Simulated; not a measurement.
## Work function of Ba(100): what the settings cost and change: cost of one run

Plane-wave DFT, PBE, fully relativistic PAW with spin-orbit coupling. The cell holds 7 atoms.

The input, input.yaml:

```yaml
crystal:
  lattice:
    - [5.02, 0.0, 0.0]
    - [0.0, 5.02, 0.0]
    - [0.0, 0.0, 33.06]
  atoms:
    - { symbol: Ba, position: [0.0, 0.0, 0.2722323049] }
    - { symbol: Ba, position: [0.5, 0.5, 0.3481548699] }
    - { symbol: Ba, position: [0.0, 0.0, 0.424077435] }
    - { symbol: Ba, position: [0.5, 0.5, 0.5] }
    - { symbol: Ba, position: [0.0, 0.0, 0.575922565] }
    - { symbol: Ba, position: [0.5, 0.5, 0.6518451301] }
    - { symbol: Ba, position: [0.0, 0.0, 0.7277676951] }
kpoints:
  mp_grid: { grid: [8, 8, 1] }
hamiltonian:
  xc: pbe
  pseudopotentials: { kind: paw_fr }
scf:
  occupations: { method: fermi_dirac, width: 0.1 }
  convergence: { dr2_threshold: 1.0e-09 }
efield:
  axis: 3
  dipole_correction: true
  ramp_position: 0.97
  ramp_width: 0.06
magnetization:
  noncollinear: true
  spin_orbit: true
output:
  write_potential: true
  write_density: true
  volumetric_format: npy
```

Command:

```sh
$ dft run input.yaml --threads 2 --pin off --max-ram 3072MiB --backend cpu --events-out ev --progress --plain --runs-dir out
```

For reference, a run of the same kind (7 atoms, 15 k-points, 42 bands and 16,363 plane waves; 9 SCF cycles) took 66 s and 1.3 GiB on the same hardware.

**Question.** How long does this run take on 2 threads of Intel Xeon 6975P-C (Granite Rapids), shared host, and how much memory does it need?

The run has 15 k-points, 84 bands, 16,363 plane waves and two-component spinors. Taking the work of a cycle as k-points × spins × bands × plane waves, that is 4 times the reference, or 4.4 min at the reference's 9 cycles. The run needed 13 SCF cycles, which makes it about 6.3 min. One copy of the wavefunctions takes 0.61 GiB at 16 bytes a coefficient, against 0.15 GiB in the reference; grids, projectors and work arrays come on top. Measured: about 7.3 min, with a peak of 2.8 GiB. The estimate holds within 25 %.

[Logs are printed without paths, hosts, clocks, repeated set-up lines and the standing remarks that a program may print on its own settings, such as how far it seeks lower states.]

[Hosts, paths, dates, database ids (printed as entryN), source tags and the programs' standing remarks are cut or masked in the printed files.]

[Maps of the electrostatic potential energy from the program leave out the sawtooth potential of an applied field or a dipole correction, so their vacuum need not be flat; planar profiles and work functions include it.]
